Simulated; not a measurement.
**From PBE to G0W0: PtSe2/PtSe2 (1T bilayer)**

How far does one-shot GW move the PBE gap of PtSe2/PtSe2 (1T bilayer)?

Calculated with an electronic-structure code; PBE, then G0W0 on it, plane waves, PAW.

### Step 1. Set-up

The cell holds 6 atoms: 2 Pt and 4 Se. Cell: a = 3.750 Å, b = 3.750 Å, c = 43.900 Å, α = 90.0°, β = 90.0°, γ = 120.0°. It derives from Pt1Se2. Regions: layer 1 (PtSe2), 3 atoms (1 Pt and 2 Se); layer 2 (PtSe2), 3 atoms (1 Pt and 2 Se). Vacuum lies along c.

The start is a generated structure, not a measured one. At the settings of the band run the largest force is still 0.09 eV/Å. Spin-orbit coupling is left out unless a step names it. The Coulomb interaction is cut off across the vacuum.

### Step 2. Relaxation

The structure is relaxed first.

This step: DFT, PBE-D3(BJ), plane waves, PAW; PAW set soft_1.

input.yaml reads:

```yaml
crystal:
  lattice:
    - [3.75, 0.0, 0.0]
    - [-1.875, 3.2475952642, 0.0]
    - [0.0, 0.0, 43.9]
  atoms:
    - { symbol: Pt, position: [0.0, 0.0, 0.4348519362] }
    - { symbol: Se, position: [0.3333333333, 0.6666666667, 0.4646924829] }
    - { symbol: Se, position: [0.6666666667, 0.3333333333, 0.4050113895] }
    - { symbol: Pt, position: [0.6666666667, 0.3333333333, 0.5651480638] }
    - { symbol: Se, position: [0.0, 0.0, 0.5949886105] }
    - { symbol: Se, position: [0.3333333333, 0.6666666667, 0.5353075171] }
  periodic: [true, true, false]
kpoints:
  mp_grid: { grid: [6, 6, 1] }
hamiltonian:
  xc: pbe
  dispersion: d3bj
  pseudopotentials: { kind: paw, paw: { folder: soft_1 } }
scf:
  occupations: { method: fermi_dirac, width: 0.02 }
relax:
  f_tol: 0.01
  max_steps: 100
  cell: {}
```

On the command line:

```sh
> dft run input.yaml --threads 3 --pin off --max-ram 92160MiB --backend cuda --events-out ev --progress --plain --runs-dir out --devices 1 --max-vram 13GiB
```

Numbers of over 12 decimals in the logs are rounded to 6 here.

What it wrote:

```text
GPUs: using 1 of 1 available (devices: 1).
Engine: dft, x86_64-unknown-linux-gnu
Pseudopotentials: kind: paw
Pseudopotential: Pt, paw, valence charge 18, recommended cutoff 420 eV (normal), soft_1/Pt.paw
Pseudopotential: Se, paw, valence charge 16, recommended cutoff 420 eV (normal), soft_1/Se.paw
Functional definition: PBE
  parameter kappa = 0.804
  parameter beta = 0.066725
  exchange = pbe_x(kappa = kappa, mu = beta*pi^2/3)
  correlation = pbe_c(beta = beta)
device memory: the entry about to start is reckoned to put 4.8 GiB on a device that reports 50.1 GiB free (of which the cap on the GPU budget leaves the run 13.0 GiB)
GPU FFT provider: cuFFT
GPU libraries: cuBLAS 13.8.2, cuFFT 12.4.0, cuSOLVER 12.3.4
Crystal: 6 atoms, lattice volume = 534.635 Å³
Basis set: ecut = 420 eV, 10527 PW (Γ), exchange–correlation on 54×54×600 points (8 copies of the dense FFT grid, shifted against one another)
Bands: 60, of which v1, the nominal top of the filled ones, is band 50 counted from 1 (49 counted from 0)
Symmetry: 12 space group operations
Space group: P-3m1 (ITA 164), of the structure as read, at distance tolerance 8.1e-5 Å
k-points: 7 of 36
Non-local potential: Pt, projectors of the file, l = 0: 3, l = 1: 2, l = 2: 2, l = 3: 1
Non-local potential: Se, projectors of the file, l = 0: 2, l = 1: 2, l = 2: 3, l = 3: 1
PAW form: soft (Blöchl's): semilocal exchange-correlation on the pseudo side does not see the compensation charge
PAW one-centre angular grid: Pt, 590 points (default); XC on 64 Gauss nodes
PAW one-centre angular grid: Se, 590 points (default); XC on 64 Gauss nodes
Initial density: superposition of atomic densities (neutral atoms: chi_scale 0, normalization atom)
Initial wavefunctions: pseudopotential atomic-orbital guess
GPU buffer pool allocated for 218700 grid points (all kernels)
GPU transforms: local potential and band sums: pruned to the plane-wave sphere, on 25×25×300
Functional: x = pbe(κ = 0.804, μ = 0.219515), c = pbe(β = 0.066725)
SCF iter   1: F=—  HF=-46931.603446 eV  |F-HF|=—  |Δ(HF+E_count)|=         —  Δρ=3.84e-2  dr2=8.71e0  ethr=3.10e-3  ⟨swp⟩=13.0  Hψ=2141  notcnv=0
preconditioner: auto → Resta (q_TF=auto, 2.063 Å⁻¹)  ε∞=2.3  [insulator: Δε(μ)=1.040 eV  Ē_g=9.332 eV  σ=0.020 eV  W_gap=1.00  n_scr=94 (ndim 8)  ℏωp=10.7 eV  f_vac=0.730  D(μ)=0.00/eV (n_scr^D=0)  ε∞_Penn≈2.3  vacuum switching on, ρ_ref=6.3e-3 e/Å³]
SCF iter   2: F=—  HF=-46931.035287 eV  |F-HF|=—  |Δ(HF+E_count)|=   5.68e-1  Δρ=2.22e-2  dr2=5.28e0  ethr=3.10e-3  ⟨swp⟩=4.0  Hψ=1035  notcnv=0  defer=38
SCF iter   3: F=—  HF=-46930.088879 eV  |F-HF|=—  |Δ(HF+E_count)|=   9.46e-1  Δρ=9.01e-3  dr2=2.18e-1  ethr=3.10e-3  ⟨swp⟩=3.0  Hψ=770  notcnv=0  defer=26
SCF iter   4: F=—  HF=-46930.169607 eV  |F-HF|=—  |Δ(HF+E_count)|=   8.07e-2  Δρ=5.31e-3  dr2=1.56e0  ethr=2.18e-4  ⟨swp⟩=5.3  Hψ=892  notcnv=0  defer=30
SCF iter   5: F=—  HF=-46930.046141 eV  |F-HF|=—  |Δ(HF+E_count)|=   1.23e-1  Δρ=6.98e-4  dr2=2.34e-3  ethr=2.18e-4  ⟨swp⟩=4.6  Hψ=732  notcnv=0  defer=30
SCF iter   6: F=—  HF=-46930.044967 eV  |F-HF|=—  |Δ(HF+E_count)|=   1.17e-3  Δρ=2.61e-4  dr2=2.78e-4  ethr=2.34e-6  ⟨swp⟩=4.1  Hψ=1064  notcnv=0  defer=30
SCF iter   7: F=—  HF=-46930.045293 eV  |F-HF|=—  |Δ(HF+E_count)|=   3.26e-4  Δρ=6.07e-5  dr2=3.77e-5  ethr=2.78e-7  ⟨swp⟩=3.3  Hψ=871  notcnv=0  defer=30
SCF iter   8: F=—  HF=-46930.045542 eV  |F-HF|=—  |Δ(HF+E_count)|=   2.49e-4  Δρ=2.03e-5  dr2=2.55e-6  ethr=3.77e-8  ⟨swp⟩=3.0  Hψ=806  notcnv=0  defer=30
SCF iter   9: F=—  HF=-46930.045545 eV  |F-HF|=—  |Δ(HF+E_count)|=   3.52e-6  Δρ=6.28e-6  dr2=1.80e-7  ethr=2.55e-9  ⟨swp⟩=3.0  Hψ=857  notcnv=0  defer=30
SCF iter  10: F=-46930.045545 eV  HF=-46930.045545 eV  |F-HF|=2.17e-8  |Δ(HF+E_count)|=   3.23e-7  Δρ=9.79e-7  dr2=5.09e-9  ethr=1.00e-10  ⟨swp⟩=7.0  Hψ=1891  notcnv=0
SCF 1 converged in 10 iterations: F = -46930.045545 eV  dr2 = 5.09e-9
  greatest PAW one-centre occupation: 1.000 electrons in one spin orbital (limit 2), on the Pt atom at site 3 (counted from 0), in its partial waves of l = 0
relax step   1: F+E_penalty+E_count = -46930.04554545 eV  Δ(F+E_penalty+E_count) = +0.000e0 eV  max|allowed force component| = 4.496e-1 eV/Å  Δτ_max = 0.0000 Å  P = -2.081 N/m  Ω = 534.635 Å³  fix = [c, alpha, beta]  reactions: c -0.000 N/m  (10 SCF iters, dr2 threshold 1.00e-7 eV, accepted)
[...]
relax step   2: F+E_penalty+E_count = -46930.10276123 eV  Δ(F+E_penalty+E_count) = -5.722e-2 eV  max|allowed force component| = 3.464e-1 eV/Å  Δτ_max = 0.1995 Å  P = +0.582 N/m  Ω = 531.007 Å³  energy of the carried Pulay correction = +2.189e-4 eV  fix = [c, alpha, beta]  reactions: c +0.000 N/m  (9 SCF iters, dr2 threshold 6.00e-7 eV, accepted)
[...]
relax step   3: F+E_penalty+E_count = -46930.12352344 eV  Δ(F+E_penalty+E_count) = -2.076e-2 eV  max|allowed force component| = 5.436e-2 eV/Å  Δτ_max = 0.0957 Å  P = -1.441 N/m  Ω = 529.985 Å³  energy of the carried Pulay correction = +2.807e-4 eV  fix = [c, alpha, beta]  reactions: c -0.000 N/m  (8 SCF iters, dr2 threshold 6.00e-7 eV, accepted)
[...]
relax step   4: F+E_penalty+E_count = -46930.12800804 eV  Δ(F+E_penalty+E_count) = -4.485e-3 eV  max|allowed force component| = 1.419e-2 eV/Å  Δτ_max = 0.0023 Å  P = -0.685 N/m  Ω = 526.970 Å³  energy of the carried Pulay correction = +4.641e-4 eV  fix = [c, alpha, beta]  reactions: c -0.000 N/m  (6 SCF iters, dr2 threshold 6.00e-7 eV, accepted)
[...]
relax step   5: F+E_penalty+E_count = -46930.12990651 eV  Δ(F+E_penalty+E_count) = -1.898e-3 eV  max|allowed force component| = 5.905e-3 eV/Å  Δτ_max = 0.0127 Å  P = +0.014 N/m  Ω = 523.318 Å³  energy of the carried Pulay correction = +6.876e-4 eV  fix = [c, alpha, beta]  reactions: c +0.000 N/m  (6 SCF iters, dr2 threshold 3.49e-7 eV, accepted)
[...]
relax step   6: F+E_penalty+E_count = -46930.12920027 eV  Δ(F+E_penalty+E_count) = +7.062e-4 eV  max|allowed force component| = 6.062e-3 eV/Å  Δτ_max = 0.0000 Å  P = +0.016 N/m  Ω = 523.318 Å³  fix = [c, alpha, beta]  reactions: c +0.000 N/m  stress off target by 1.59e-2 N/m on what of the cell is left free  SCF on the basis re-selected at this cell (its energy is not comparable with the rows above)  (9 SCF iters)
basis re-selected at this cell: Δ(F+E_penalty+E_count) = +7.062e-4 eV, ΔP = +0.002 N/m vs the last step (what re-selecting the basis moved, of the pressure what is left beyond the Pulay correction that the steps carried, after the strain that the cell walked since its last selection, with what the two solves' SCF thresholds leave and, on support functions, any second-order correction that the steps lacked; it is no measure of the basis error at this ecutwfc). The dense FFT grid was sized anew with the basis: this SCF ran on 25×25×300 points, the steps before it on 27×27×300, so part of this shift can come from that change (see relax.cell in the input reference). [rest of the remark cut]
SCF converged after 9 iterations
Free energy (F): -46930.129200 eV
Harris-Foulkes:  -46930.129200 eV  (|F-HF|=2.91e-10)
Internal energy: -46930.129200 eV  (E = F + TS)
E sigma→0 (E₀):  -46930.129200 eV
Fermi energy:    -4.734989 eV
--- Per-component energies (eV) ---
  E_band       = -3696.293912
  E_kinetic    = 1633.508388
  E_local      = -561917.591367  (includes V_loc(G=0)·N_el)
  E_nonlocal   = -1008.935114
  E_hartree    = 279945.143270
  E_xc         = -804.567188
  E_vxc        = -903.575976  (∫ρ·V_xc dr)
  E_paw        = -27488.908595  (= ΣΔE_a)
  E_vpaw       = -1389.987372  (= ΣTr[D̂ρ^β])
  E_aug_tail   = 0.000786  (compensation charges beyond the density's cutoff)
  E_ewald      = 262713.268504
  E_disp       = -2.047885  (pairwise vdW)
  E_smearing   = -0.000000  (= −TS)
  E_closure    = 0.000000  (closes the sum)
  Σ components = -46930.129200   (vs F -46930.129200, Δ=0.00e0)
--- Forces (eV/Å), atoms counted from 1 ---
  atom   1  Pt     0.00000000    -0.00000000    -0.00606210
  atom   2  Se     0.00000000    -0.00000000     0.00556057
  atom   3  Se     0.00000000     0.00000000    -0.00011341
  atom   4  Pt     0.00000000     0.00000000     0.00606210
  atom   5  Se     0.00000000    -0.00000000     0.00011341
  atom   6  Se     0.00000000     0.00000000    -0.00556057
  max |Σ_I F_I| component: 2.31e-18 eV/Å
--- 2D stress c σ (N/m, compression-positive) ---
        0.015943       0.000000       0.000000
        0.000000       0.015943      -0.000000
        0.000000      -0.000000       0.000000
  P = ½ c Tr σ = 0.0159 N/m
--- Band table (eV; the first three rows and the last of 7) ---
  k-point 0: bands = [... 46 lower, -5.7246, -5.7246, -5.6523, -5.6523, -2.7716, -2.7716, -2.6578, -2.6578, ... 6 higher]
  k-point 1: bands = [... 46 lower, -5.8766, -5.7882, -5.7206, -5.3323, -4.1346, -3.9059, -3.0936, -2.9770, ... 6 higher]
  k-point 2: bands = [... 46 lower, -6.5458, -6.4918, -6.4704, -6.0692, -4.0880, -3.5744, -3.1566, -3.0186, ... 6 higher]
  k-point 6: bands = [... 46 lower, -6.8706, -6.6562, -6.6562, -6.4394, -4.0799, -3.9106, -3.9106, -3.6650, ... 6 higher]
  ° read free of the cell's end (the report's vacuum.weakly_bound_levels)
--- Relaxed structure (5 steps of the walk, 5 accepted, 1 SCFs on fresh bases) ---
  F+E_penalty+E_count = -46930.12920027 eV   max|allowed force component| = 6.062e-3 eV/Å   (the final SCF, on the basis selected at the relaxed cell)
  cell:  # Å, volume = 523.3180 Å³
    - [3.710097, 0, 0]
    - [-1.855048, 3.213038, 0]
    - [0, 0, 43.9]
  atoms:
    - { symbol: Pt, position: [-9.251638655696468e-18, -2.6433253301989916e-18, 0.429568] }
    - { symbol: Se, position: [0.333333, 0.666667, 0.459603] }
    - { symbol: Se, position: [0.666667, 0.333333, 0.399441] }
    - { symbol: Pt, position: [0.666667, 0.333333, 0.570432] }
    - { symbol: Se, position: [9.753284811442163e-18, 2.786652803269193e-18, 0.600559] }
    - { symbol: Se, position: [0.333333, 0.666667, 0.540397] }
```

Wall time 21 s (1 × NVIDIA H100 80GB HBM3 (shared by 6 runs) with 3 threads of AMD EPYC 7R13 (Zen 3), shared host); peak memory 1.1 GiB; 22 s of CPU time.

Relaxation path:

| step | energy less that of the first step (eV) | largest force component (eV/Å) | volume (Å³) |
| --- | --- | --- | --- |
| 1 | 0.0000 | 0.4496 | 534.64 |
| 2 | -0.0572 | 0.3464 | 531.01 |
| 3 | -0.0780 | 0.0544 | 529.99 |
| 4 | -0.0825 | 0.0142 | 526.97 |
| 5 | -0.0844 | 0.0059 | 523.32 |
| 6* | -0.0837 | 0.0061 | 523.32 |

Relaxation steps marked * repeat the geometry before them on a plane-wave basis chosen anew for their cell, so energy and pressure can jump there.

Forces are held to the 12 operations that the run works with; a distortion that breaks them can't arise in this run.

| cell as run | before | after | change |
| --- | --- | --- | --- |
| a (Å) | 3.750 | 3.710 | -1.1 % |
| b (Å) | 3.750 | 3.710 | -1.1 % |

The atoms that moved most (Å, along periodic axes as changes of fractional coordinates times the final cell, across vacuum about the mean position):

| atom | dx | dy | dz | length |
| --- | --- | --- | --- | --- |
| Se3 | 0.000 | 0.000 | -0.245 | 0.245 |
| Se5 | 0.000 | 0.000 | 0.245 | 0.245 |
| Pt4 | 0.000 | 0.000 | 0.232 | 0.232 |
| Pt1 | 0.000 | 0.000 | -0.232 | 0.232 |
| Se2 | 0.000 | 0.000 | -0.223 | 0.223 |
| Se6 | 0.000 | 0.000 | 0.223 | 0.223 |

The relaxed structure:

```xyz
6
Lattice="3.7101 0.0000 0.0000 -1.8550 3.2130 0.0000 0.0000 0.0000 43.9000" Properties=species:S:1:pos:R:3
Pt    0.0000    0.0000   18.8580
Se    0.0000    2.1420   20.1766
Se    1.8550    1.0710   17.5355
Pt    1.8550    1.0710   25.0420
Se    0.0000    0.0000   26.3645
Se    0.0000    2.1420   23.7234
```

The program's warnings for this run: band table not solved further.

### Step 3. Bands along the symmetry lines

Levels along a band path and on the mesh show where this functional puts the band edges.

This step: DFT, PBE, plane waves, PAW; PAW set soft_1.

The cell differs from the one that the last finished run ended in (c 43.900 → 40.900 Å).

input.yaml reads:

```yaml
crystal:
  lattice:
    - [3.7100968626, 0.0, 0.0]
    - [-1.8550484313, 3.2130381335, 0.0]
    - [0.0, 0.0, 40.9]
  atoms:
    - { symbol: Pt, position: [0.0, 0.0, 0.4244018196] }
    - { symbol: Se, position: [0.3333333333, 0.6666666667, 0.4566401217] }
    - { symbol: Se, position: [0.6666666667, 0.3333333333, 0.3920649557] }
    - { symbol: Pt, position: [0.6666666667, 0.3333333333, 0.5755981804] }
    - { symbol: Se, position: [0.0, 0.0, 0.6079350443] }
    - { symbol: Se, position: [0.3333333333, 0.6666666667, 0.5433598783] }
  periodic: [true, true, false]
kpoints:
  mp_grid: { grid: [6, 6, 1] }
  band_path:
    path:
      - [0, 0, 0]
      - [0.5, 0, 0]
      - [0.3333333333333, 0.3333333333333, 0]
      - [0, 0, 0]
    npoints: 10
hamiltonian:
  xc: pbe
  pseudopotentials: { kind: paw, paw: { folder: soft_1 } }
scf:
  occupations: { method: fermi_dirac, width: 0.02 }
  n_extra_bands: 6
output:
  eigenvalues: true
  forces: true
  stress: true
  write_density: true
  write_potential: true
  elf: true
  volumetric_format: npy
```

What it wrote:

```text
[...]
GPUs: using 1 of 1 available (devices: 1).
[...]
GPU FFT provider: cuFFT
GPU libraries: cuBLAS 13.8.2, cuFFT 12.4.0, cuSOLVER 12.3.4
Crystal: 6 atoms, lattice volume = 487.556 Å³
Basis set: ecut = 420 eV, 9557 PW (Γ), exchange–correlation on 50×50×576 points (8 copies of the dense FFT grid, shifted against one another)
Bands: 56, of which v1, the nominal top of the filled ones, is band 50 counted from 1 (49 counted from 0)
Symmetry: 12 space group operations
[...]
k-points: 7 of 36
[...]
GPU buffer pool allocated for 180000 grid points (all kernels)
[...]
SCF iter   1: F=—  HF=-46929.692144 eV  |F-HF|=—  |Δ(HF+E_count)|=         —  Δρ=4.07e-2  dr2=8.87e0  ethr=3.10e-3  ⟨swp⟩=12.1  Hψ=1965  notcnv=0
[...]
SCF iter  11: F=-46928.081286 eV  HF=-46928.081286 eV  |F-HF|=3.99e-9  |Δ(HF+E_count)|=   4.18e-8  Δρ=9.18e-7  dr2=1.32e-8  ethr=1.00e-10  ⟨swp⟩=25.4  Hψ=3966  notcnv=0
SCF 1 converged in 11 iterations: F = -46928.081286 eV  dr2 = 1.32e-8
[...]
NSCF: frozen V_eff on 31 k-points
SCF converged after 11 iterations
Free energy (F): -46928.081286 eV
[...]
Internal energy: -46928.081286 eV  (E = F + TS)
E sigma→0 (E₀):  -46928.081286 eV
Fermi energy:    -4.735013 eV
[...]
--- Forces (eV/Å), atoms counted from 1 ---
  atom   1  Pt    -0.00000000    -0.00000000    -0.06279539
  atom   2  Se    -0.00000000    -0.00000000    -0.01832503
  atom   3  Se    -0.00000000     0.00000000    -0.09025635
  atom   4  Pt     0.00000000     0.00000000     0.06279539
  atom   5  Se     0.00000000    -0.00000000     0.09025635
  atom   6  Se     0.00000000     0.00000000     0.01832503
  max |Σ_I F_I| component: 2.31e-18 eV/Å
--- 2D stress c σ (N/m, compression-positive) ---
        2.866284       0.000000       0.000000
        0.000000       2.866284       0.000000
        0.000000       0.000000       0.000000
  P = ½ c Tr σ = 2.8663 N/m
--- Band table (eV; the first three rows and the last of 7) ---
  k-point 0: bands = [... 46 lower, -5.7246, -5.7246, -5.6523, -5.6523, -2.7716, -2.7716, -2.6579, -2.6579, ... 2 higher]
  k-point 1: bands = [... 46 lower, -5.8766, -5.7882, -5.7206, -5.3324, -4.1346, -3.9059, -3.0936, -2.9770, ... 2 higher]
  k-point 2: bands = [... 46 lower, -6.5458, -6.4918, -6.4704, -6.0693, -4.0880, -3.5744, -3.1567, -3.0186, ... 2 higher]
  k-point 6: bands = [... 46 lower, -6.8707, -6.6563, -6.6563, -6.4395, -4.0799, -3.9106, -3.9106, -3.6650, ... 2 higher]
```

The job ended after 15 s (1 × NVIDIA H100 80GB HBM3 (shared by 6 runs) with 3 threads; peak memory 1.1 GiB).

Numbers from this step:

```
filled bands                    : 50
gap                             : 0.8369 eV
valence top at                  : k = (0.100, 0.100, 0.000)
conduction bottom at            : k = (0.250, 0.000, 0.000)
least direct gap                : 1.022 eV
cell height                     : 40.9 Å
thickness between outer atoms   : 8.829 Å
ionisation potential (top face) : 5.304 eV
electron affinity (top face)    : 4.467 eV
```

Over mesh and path the gap is 0.837 eV, from k = (0.100, 0.100, 0.000) to k = (0.250, 0.000, 0.000). The least direct gap found is 1.022 eV, at k = (0.200, 0.000, 0.000). On the 6×6×1 mesh alone the same run gives 1.198 eV, so that mesh misses an edge of PBE: 1.198 − 0.837 = +0.361 eV.

Electronic bands along the path, in eV, zero at the top of the highest nominally filled band:

| point | band 47 | band 48 | band 49 | band 50 | band 51 | band 52 | band 53 | band 54 |
| --- | --- | --- | --- | --- | --- | --- | --- | --- |
| Γ | -0.42 | -0.42 | -0.35 | -0.35 | 2.53 | 2.53 | 2.65 | 2.65 |
| halfway | -0.80 | -0.76 | -0.70 | -0.34 | 0.84 | 1.32 | 2.11 | 2.24 |
| M | -2.21 | -2.15 | -2.01 | -1.62 | 1.89 | 2.23 | 2.25 | 2.40 |
| halfway | -1.81 | -1.49 | -1.41 | -1.23 | 1.43 | 1.63 | 1.76 | 2.04 |
| K | -1.57 | -1.35 | -1.35 | -1.14 | 1.22 | 1.39 | 1.39 | 1.64 |
| halfway | -1.21 | -0.97 | -0.59 | -0.21 | 1.23 | 1.34 | 1.47 | 1.74 |
| Γ | -0.42 | -0.42 | -0.35 | -0.35 | 2.53 | 2.53 | 2.65 | 2.65 |

Electrostatic potential energy in the ca plane at fractional y = 0.000, with atoms of Pt and Se within 0.2 Å of it. With pseudopotentials it is smooth inside the atoms' cores, unlike the true potential.

Ten even steps from '0' (-44 eV) to '9' (0 eV), each cell a mean:
```
99999999999999999999971000179999999999999864
99999999999999999999985101589999999999999985
99999999999999999999988666889999999999998888
99999999999999999998888888888899999988888888
99999999999999999998778999877899999987777778
99999999999999999998888999888899999988887788
99999999999999999999888878888999999998888888
99999999999999999999986323789999999999999986
99999999999999999999982000289999999999999974
99999999999999999999970000079999999999999865
```
Columns run along c (16.0 Å, from fractional 0.21 to 0.60 of the cell; values clipped at the 3rd and 97th percentile), rows up along a (3.7 Å). Atoms in or near the plane, at fractional coordinates: Pt at (0.42, 0.00).

Valence density in the ca plane at fractional y = 0.000, with atoms of Pt and Se within 0.2 Å of it. It is the smooth field of the valence electrons, not physical close to the nuclei.

Values in units of 1e0 e/Å³, 6 rows by 16 columns, each cell a mean:
```
0.0 0.0 0.0 0.0 0.0 0.0 0.0 0.3 5.1 3.6 0.1 0.0 0.0 0.0 0.1 0.7
0.0 0.0 0.0 0.0 0.0 0.0 0.1 0.2 0.7 0.6 0.2 0.0 0.0 0.2 0.2 0.4
0.0 0.0 0.0 0.0 0.0 0.0 0.1 0.3 0.2 0.3 0.3 0.1 0.1 0.3 0.5 0.4
0.0 0.0 0.0 0.0 0.0 0.0 0.1 0.3 0.3 0.3 0.3 0.1 0.1 0.3 0.4 0.4
0.0 0.0 0.0 0.0 0.0 0.0 0.0 0.2 1.6 1.1 0.2 0.0 0.0 0.1 0.2 0.4
0.0 0.0 0.0 0.0 0.0 0.0 0.0 0.3 6.7 4.8 0.1 0.0 0.0 0.0 0.1 1.0
```
Columns run along c (16.0 Å, from fractional 0.21 to 0.60 of the cell), rows up along a (3.7 Å). Atoms in or near the plane, at fractional coordinates: Pt at (0.42, 0.00).

[end of part 1 of 2]

[Paths, hosts, dates, memory and timing lines, banners, echoed tables and standing remarks are left out of the program output.]

[Logs are printed without paths, hosts, clocks, repeated set-up lines and the standing remarks that a program may print on its own settings, such as how far it seeks lower states.]

[Runs of the session that timed out or met a known fault of the program may be left out.]

[Cells called generated may have been cut or substituted from an entry of the Crystallography Open Database or the Materials Project.]

[Hosts, paths, dates, database ids (printed as entryN), source tags and the programs' standing remarks are cut or masked in the printed files.]
